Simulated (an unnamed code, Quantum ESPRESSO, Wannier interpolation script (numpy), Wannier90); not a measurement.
# 1T CrSeTe monolayer: Hall conductivities by two programs, part 2 of 3

The same cell of 1T CrSeTe monolayer goes through two programs. Which numbers are robust?

unnamed code, and Quantum ESPRESSO with Wannier90; PBE with U = 1.75 eV on Cr, plane waves, spinors with spin–orbit coupling; Wannier interpolation.

So far. Step 5 (Topological invariants): The lowest 46 bands and the next ones touch, or come too close for this mesh to tell, so no index of the whole zone is read. Step 6 (Wannier functions): The run wrote the overlaps, projections and energies for the next step.

## (7) Berry-phase sums

Level of this step: Wannier interpolation of PBE+U plane-wave DFT on spinors with spin-orbit coupling, norm-conserving fully relativistic potentials; rigid bands, intrinsic parts; majority spin along the axis (Wannier interpolation script (numpy)).

Now the model is summed over the zone. Several meshes show the convergence; the finer ones use the symmetry of the state to skip equivalent points.

A script picks the subspace from the projections, lowers the spread by a short descent, and takes spin and orbital operators from the orthonormalised projections. Pairs of states closer than 0.02 eV are damped in the spin and orbital sums (the key broadening serves the optics alone). Meshes are rounded to multiples of the Wannier mesh, and the results are averaged over the point group, which imposes its zeros and equalities. The tops of the windows are set anew from the energies on the Wannier mesh. The cell holds 16.1 Å along the normal, vacuum included. Logs give S/cm of that cell; tables and results give the sheet's conductance, and components with a current or field along the normal have no meaning. The axis is that of the majority spin, which the programs print as a positive magnetization.

Contents of berry.in:

```
seed = w
model = projections
fermi_energy = 0.79499
temperature = 300
threads = 4
electrons = 18
moments = 0.000 0.000 2.864  -0.000 0.000 -0.159  -0.000 -0.000 -0.085
meshes = 55 55 1  115 115 1  170 170 1
reduce_mesh = true
outer_window = -12.46 11.74
frozen_window = -12.46 3.79
subspace_iterations = 15
spread_steps = 150
start = atomic
broadening = 0.05
plane = -0.5 -0.5 -0.0  1 0 0  0 1 0
plane_points = 61
node_window = 0.2
node_mesh = 14
tight_binding_limit = true
bands_file = bands.tsv
path = 0 0 0  0.5 -0 0  0.33333333 0.33333333 0  0 0 0
check_window = 1.5
```

The run is started by

```bash
python berry.py berry.in
```

The log of the run:

```text
Wannier interpolation of Berry-phase quantities

 bands 78, functions 28, k-points 25 (5 5 1), neighbours 8
 states in the outer window: 44 to 49; frozen: 22 to 23
 subspace: Omega_I = 35.1905 A^2 after 15 iterations; least singular value of the projections 2.76e-01; spread descent 150 steps; share on the trial orbitals 0.9739
 total spread 42.7856 A^2
   n      centre (A)                     spread (A^2)
   1    0.0011    0.0011    7.4722     3.4529
   2   -0.0078    0.0035    7.3126     3.6391
   3   -0.0001   -0.0021    8.2476     0.8522
   4   -0.0007   -0.0108    8.2379     1.3197
   5   -0.0001   -0.0069    8.1899     0.7972
   6    0.0016   -0.0249    8.1484     1.0688
[...]
sums are averaged over 6 operations of the point group (3 with time reversal)
 Fermi level of the model for 18 electrons at 300 K: 0.8561 eV (+61 meV from the typed one)

 bands on the path within 1.5 eV of the Fermi level: miss against the run's own, r.m.s. 13.5 meV, largest 48 meV (508 levels)
 model ready after 3 s

 anomalous Hall conductivity at the Fermi level (S/cm)
   mesh            T = 0: yz          zx          xy    |  T: yz          zx          xy       seconds   points summed
   55   55    1          0.0         0.0        46.8  |         0.0         0.0        47.1       1.0      3025
  115  115    1          0.0         0.0        47.1  |         0.0         0.0        47.2       0.8      2500
  170  170    1          0.0         0.0        46.7  |         0.0         0.0        47.2       1.7      5250
 mesh 55 55 1: spin Hall z:xy x:yz y:zx      55.3      10.1       5.9; orbital     400.2      33.5     243.3; Nernst   0.000   0.000   0.006
 mesh 115 115 1: spin Hall z:xy x:yz y:zx      54.9      10.1       5.9; orbital     400.3      33.5     243.3; Nernst   0.000   0.000   0.007
 mesh 170 170 1: spin Hall z:xy x:yz y:zx      54.9      10.1       5.9; orbital     400.3      33.5     243.2; Nernst   0.000   0.000   0.008
 without the off-diagonal position elements, mesh 115 115 1, at T:         0.0         0.0        49.2
 largest part removed by the averaging on the shifted mesh 55 55 1 (noise of model and mesh): ahc 0, shc 1, ohc 6

 at the Fermi level, T = 300 K: states below 18.000, density of states 1.084 /eV a cell
 anomalous Nernst conductivity yz zx xy (A/(m K)):     0.000     0.000     0.008
 plasma energies xx yy zz (eV):    2.860    2.860    0.000
 spin moment of the model (muB):    0.000    0.000    2.736
 orbital moment about the atoms (muB):   0.0000   0.0000  -0.0171
 spin Hall conductivity ((hbar/e) S/cm); rows current, columns field
   x        12.0        0.0        0.0
             0.0      -12.0       10.1
             0.0       -5.9        0.0
   y         0.0      -12.0      -10.1
           -12.0        0.0        0.0
             5.9        0.0        0.0
   z         0.0       54.9        0.0
           -54.9        0.0        0.0
             0.0        0.0        0.0
 orbital (atom-centred) Hall conductivity ((hbar/e) S/cm); rows current, columns field
   x        76.5        0.0        0.0
             0.0      -76.5       33.5
             0.0     -243.2        0.0
   y         0.0      -76.5      -33.5
           -76.5        0.0        0.0
           243.2        0.0        0.0
   z         0.0      400.3        0.0
          -400.3        0.0        0.0
             0.0        0.0        0.0
 Berry curvature dipole D_ab:   0.0000   0.0037   0.0000  -0.0037   0.0000   0.0000   0.0000   0.0000   0.0000

[...]
curvature map on 61 x 61 points: largest |Omega| x y z (A^2)        2.6        2.8       11.4

 touching points of neighbouring bands within 0.2 eV: 0 found (0 s; the search isn't exhaustive)
    k (fractional)              lower band  E-EF (eV)  Chern number

 done after 9 s
```

It took 9.3 s on 4 threads of Intel Xeon Platinum 8375C at 2.90GHz (Ice Lake), shared host; peak memory 0.15 GiB; 23 s of CPU time.

Counting electrons on the dense mesh moves the Fermi energy by +61 meV from the typed one; the mesh and smearing of the self-consistent run and the miss of the model all enter. All sums of the script use the moved value.

The model follows the run's bands within 1.5 eV of the Fermi energy to 13 meV r.m.s. and 48 meV at worst, inside the 50 and 400 meV that were set as limits.

On the meshes from coarse to fine the Hall conductance at 300 K reads 0.196, 0.196 and 0.196 e²/h. The last step changes it by under 1 %, so at the Fermi energy the sum has settled for this model.

On the meshes from coarse to fine the spin Hall component z:xy at 300 K reads 0.230, 0.228 and 0.228 (hbar/e) e²/h. The last step changes it by under 1 %, so at the Fermi energy the sum has settled for this model.

T = 300 K, mesh [170, 170, 1]. The anomalous Hall conductivity, xy by shift of the Fermi energy, zero at the neutral filling:

shift of the Fermi energy (eV), anomalous Hall conductivity, xy (e²/h) and a bar from the least value:
```
    -1.50       1.54 ##############################
    -1.40      -1.06 #######
    -1.35      -1.80 
    -1.25      -1.48 ###
    -1.20      -1.25 #####
    -1.10      -1.16 ######
    -1.00      -0.54 ###########
    -0.95      -0.38 #############
    -0.85      -0.15 ###############
    -0.75       0.40 ####################
    -0.70       0.47 ####################
    -0.60       0.42 ####################
    -0.55       0.35 ###################
    -0.45       0.22 ##################
    -0.35       0.20 ##################
    -0.30       0.23 ##################
    -0.20       0.32 ###################
    -0.10       0.21 ##################
    -0.05       0.20 ##################
     0.00       0.20 ##################
     0.05       0.19 ##################
     0.10       0.19 ##################
     0.20       0.19 ##################
     0.30       0.19 ##################
     0.35       0.19 ##################
     0.45       0.21 ##################
     0.55       0.23 ##################
     0.60       0.25 ##################
     0.70       0.29 ###################
     0.75       0.32 ###################
     0.85       0.36 ###################
     0.95       0.37 ###################
     1.00       0.35 ###################
     1.10       0.27 ###################
     1.20       0.21 ##################
     1.25       0.15 #################
     1.35      -0.04 ################
     1.40      -0.16 ###############
     1.50      -0.30 #############
```

T = 300 K, mesh [170, 170, 1]. The spin Hall conductivity, z:xy by shift of the Fermi energy, zero at the neutral filling:

| shift of the Fermi energy (eV) | spin Hall conductivity, z:xy ((hbar/e) e²/h) |
| --- | --- |
| -1.50 | -0.641 |
| -1.35 | -0.285 |
| -1.20 | 0.086 |
| -1.05 | 0.424 |
| -0.95 | 0.354 |
| -0.80 | 0.612 |
| -0.65 | 0.661 |
| -0.50 | 0.461 |
| -0.35 | 0.302 |
| -0.20 | 0.219 |
| -0.05 | 0.225 |
| 0.00 | 0.228 |
| 0.05 | 0.232 |
| 0.20 | 0.251 |
| 0.35 | 0.271 |
| 0.50 | 0.286 |
| 0.65 | 0.286 |
| 0.80 | 0.273 |
| 0.95 | 0.259 |
| 1.05 | 0.278 |
| 1.20 | 0.253 |
| 1.35 | 0.255 |
| 1.50 | 0.253 |

## (8) Self-consistent run, Quantum ESPRESSO

The second program starts from the same cell and the same pattern of moments (typed as fractions of the valence charge, somewhat larger).

Starting order: parallel moments, majority spin along (0.00, 0.00, 1.00).

Contents of scf.in:

```
&control
  calculation = 'scf', prefix = 'w', outdir = './tmp', pseudo_dir = './pseudo'
/
&system
  ibrav = 0, nat = 3, ntyp = 3
  ecutwfc = 80
  occupations = 'smearing', smearing = 'fd', degauss = 0.003675
  nbnd = 59
  noncolin = .true., lspinorb = .true.
  starting_magnetization(1) = 0.321, angle1(1) = 0.0000, angle2(1) = 0.0000
/
&electrons
  conv_thr = 1e-09, mixing_beta = 0.4, mixing_mode = 'plain', electron_maxstep = 100
/
CELL_PARAMETERS angstrom
 3.55744529 0.00000000 0.00000000
 -1.77872265 3.08083800 0.00000000
 0.00000000 0.00000000 16.08000000
ATOMIC_SPECIES
 Cr 1.0 Cr.upf
 Se 1.0 Se.upf
 Te 1.0 Te.upf
ATOMIC_POSITIONS crystal
 Cr -0.00000000 0.00000000 0.51147922
 Se 0.33333333 0.66666667 0.59762602
 Te 0.66666667 0.33333333 0.39089476
K_POINTS automatic
 7 7 1 0 0 0
HUBBARD ortho-atomic
 U Cr-3d 1.75
```

The run is started by

```bash
OMP_NUM_THREADS=1 mpirun -n 4 pw.x -nk 4 -in scf.in > scf.out
```

The log of the run:

```text
[excerpt: banner, timings and solver notes left out]
Program PWSCF v.7.5 starts
     bravais-lattice index     =            0
     lattice parameter (alat)  =       6.7226  a.u.
     unit-cell volume          =    1189.2954 (a.u.)^3
     number of atoms/cell      =            3
     number of atomic types    =            3
     number of electrons       =        46.00
     number of Kohn-Sham states=           59
[...]
Note: The following floating-point exceptions are signalling: IEEE_UNDERFLOW_FLAG IEEE_DENORMAL
Note: The following floating-point exceptions are signalling: IEEE_UNDERFLOW_FLAG IEEE_DENORMAL
Note: The following floating-point exceptions are signalling: IEEE_UNDERFLOW_FLAG IEEE_DENORMAL
Note: The following floating-point exceptions are signalling: IEEE_UNDERFLOW_FLAG IEEE_DENORMAL
Note: The following floating-point exceptions are signalling: IEEE_UNDERFLOW_FLAG IEEE_DENORMAL
[key lines of the parts left out:]
total magnetization       =    -0.00     0.00     2.84 Bohr mag/cell
!    total energy              =    -630.02854453 Ry
the Fermi energy is     0.7941 ev
convergence has been achieved in  15 iterations
```

Numbers from this step:

| Quantity | Value |
| --- | --- |
| Fermi energy | 0.7941 eV |
| magnetization | 0, 0, 2.84 μB |
| absolute magnetization | 3.91 μB |

The run ends ferromagnetic, in the typed pattern.

## (9) Non-self-consistent run

This interface needs every point of a uniform mesh, without symmetry, and many empty states for the outer window.

Contents of nscf.in:

```
&control
  calculation = 'nscf', prefix = 'w', outdir = './tmp', pseudo_dir = './pseudo', verbosity = 'low'
/
&system
  ibrav = 0, nat = 3, ntyp = 3
  ecutwfc = 80
  occupations = 'smearing', smearing = 'fd', degauss = 0.003675
  nbnd = 122
  noncolin = .true., lspinorb = .true.
  starting_magnetization(1) = 0.321, angle1(1) = 0.0000, angle2(1) = 0.0000
  nosym = .true., noinv = .true.
/
&electrons
  conv_thr = 1e-09, mixing_beta = 0.4, mixing_mode = 'plain', electron_maxstep = 100, diago_full_acc = .true.
/
CELL_PARAMETERS angstrom
 3.55744529 0.00000000 0.00000000
 -1.77872265 3.08083800 0.00000000
 0.00000000 0.00000000 16.08000000
ATOMIC_SPECIES
 Cr 1.0 Cr.upf
 Se 1.0 Se.upf
 Te 1.0 Te.upf
ATOMIC_POSITIONS crystal
 Cr -0.00000000 0.00000000 0.51147922
 Se 0.33333333 0.66666667 0.59762602
 Te 0.66666667 0.33333333 0.39089476
K_POINTS crystal
25
 0.0000000000 0.0000000000 0.0000000000 0.04000000
 0.0000000000 0.2000000000 0.0000000000 0.04000000
 0.0000000000 0.4000000000 0.0000000000 0.04000000
 ... (the rest of the uniform mesh)
HUBBARD ortho-atomic
 U Cr-3d 1.75
```

The run is started by

```bash
OMP_NUM_THREADS=1 mpirun -n 4 pw.x -nk 4 -in nscf.in > nscf.out
```

The log of the run:

```text
[excerpt: banner, timings and solver notes left out]
[banner, memory and clock lines left out]
     bravais-lattice index     =            0
     lattice parameter (alat)  =       6.7226  a.u.
     unit-cell volume          =    1189.2954 (a.u.)^3
     number of atoms/cell      =            3
     number of atomic types    =            3
     number of electrons       =        46.00
     number of Kohn-Sham states=          122
     kinetic-energy cutoff     =      80.0000  Ry
     charge density cutoff     =     320.0000  Ry
[...]
     Hubbard U routines
Note: The following floating-point exceptions are signalling: IEEE_DENORMAL
Note: The following floating-point exceptions are signalling: IEEE_DENORMAL
Note: The following floating-point exceptions are signalling: IEEE_DENORMAL
Note: The following floating-point exceptions are signalling: IEEE_DENORMAL
Note: The following floating-point exceptions are signalling: IEEE_DENORMAL
Note: The following floating-point exceptions are signalling: IEEE_DENORMAL
Note: The following floating-point exceptions are signalling: IEEE_DENORMAL
[key lines of the parts left out:]
the Fermi energy is     0.8396 ev
```

## (10) The interface to Wannier90

Overlaps between neighbouring points give spreads and the position operator; the spin matrices serve the spin current.

Contents of pw2wan.in:

```
&inputpp
  outdir = './tmp', prefix = 'w', seedname = 'w'
  write_mmn = .true., write_amn = .true., write_spn = .true., spn_formatted = .true.
/
```

The run is started by

```bash
OMP_NUM_THREADS=1 mpirun -n 4 pw2wannier90.x -in pw2wan.in > pw2wannier90.out
```

The log of the run:

```text
[excerpt: banner, timings and solver notes left out]
[banner, memory and clock lines left out]
     Reading nscf_save data
     ./tmp/w.save/
     IMPORTANT: XC functional enforced from input :
     Exchange-correlation= PBE
                           (   1   4   3   4   0   0   0)
     Any further DFT definition will be discarded
     Please, verify this is what you really want
     Reading collected, re-writing distributed wavefunctions
      Spin CASE ( non-collinear )
  Wannier mode is: standalone
  -----------------
  *** Reading nnkp
  -----------------
[...]
0.000000    0.000000    2.311940  2  1  1    1.000000
[... cut ...]
  *** Compute  A projections
  Number of local k points =       25
  AMN calculated
  ---------------
  *** Compute  M
  ---------------
  Number of local k points =       25
  MMN calculated
  ------------------
  *** Compute  Spin
  ------------------
  Number of local k points =       25
  SPIN calculated
  *** Orbital terms are not computed
  *** SHC terms are not computed
  ----------------
  *** Write bands
  ----------------
  *** Plot info is not printed
  *** Parity info is not printed
  ------------
  *** Stop pp
  ------------
     Internal routines:
     Internal routines:
```

## (11) Wannier90

The subspace is chosen for smoothness across the zone with the frozen states kept; with no localisation steps the functions are the projections of the trial orbitals on that subspace.

Contents of w.win:

```
num_wann = 28
num_bands = 94
exclude_bands = 1-28
dis_win_max = 20.81
dis_froz_max = 3.79
dis_num_iter = 40
dis_conv_tol = 1e-7
dis_mix_ratio = 0.8
num_iter = 0
conv_tol = 1e-6
conv_window = 4
num_print_cycles = 50
guiding_centres = true
spinors = true
spn_formatted = true
write_u_matrices = true
begin projections
f=-0.000000,0.000000,0.511479:s;d
f=0.333333,0.666667,0.597626:s;p
f=0.666667,0.333333,0.390895:s;p
end projections
begin unit_cell_cart
ang
 3.55744529 0.00000000 0.00000000
 -1.77872265 3.08083800 0.00000000
 0.00000000 0.00000000 16.08000000
end unit_cell_cart
begin atoms_frac
Cr -0.00000000 0.00000000 0.51147922
Se 0.33333333 0.66666667 0.59762602
Te 0.66666667 0.33333333 0.39089476
end atoms_frac
mp_grid = 5 5 1
begin kpoints
 0.0000000000 0.0000000000 0.0000000000
 0.0000000000 0.2000000000 0.0000000000
 0.0000000000 0.4000000000 0.0000000000
 ... (the rest of the uniform mesh)
end kpoints
```

The run is started by

```bash
OMP_NUM_THREADS=1 mpirun -n 4 wannier90.x w > wannier90.out
```

The log of the run:

```text
[excerpt: banners, tables of k-points and intermediate centres left out]
                                    SYSTEM
                                    ------
                              Lattice Vectors (Ang)
                    a_1     3.557445   0.000000   0.000000
                    a_2    -1.778723   3.080838   0.000000
                    a_3     0.000000   0.000000  16.080000
                   Unit Cell Volume:     176.23540  (Ang^3)
                        Reciprocal-Space Vectors (Ang^-1)
                    b_1     1.766207   1.019720  -0.000000
[...]
 All done: wannier90 exiting
```

Wannier90's subspace iteration was stopped at its cap, which is common practice; the check of the interpolation is the first test of the model.

Numbers from this step:

- gauge-invariant spread: 30.45 Å²
- diagonal spread: 0.06997 Å²
- off-diagonal spread: 13.76 Å²
- total spread: 44.28 Å²

Interpolated by postw90 (geninterp) along a path through the zone, the model misses the run's bands near the Fermi energy by 17 meV r.m.s. (61 meV at most).

(Part 2 of 3 ends here.)

[Logs and program files are shortened in this print: banners, set-up blocks, solver, clock and traceback lines can be left out without a mark of their own.]

[Logs are printed without paths, hosts, clocks, repeated set-up lines and the standing remarks that a program may print on its own settings, such as how far it seeks lower states.]

[Hosts, paths, dates, database ids (printed as entryN), source tags and the programs' standing remarks are cut or masked in the printed files.]

[Where a cell is said to come from a database of computed structures, the database is the Materials Project.]

[Lattice constants of own cells that a recipe calls measured were typed without a cited source.]
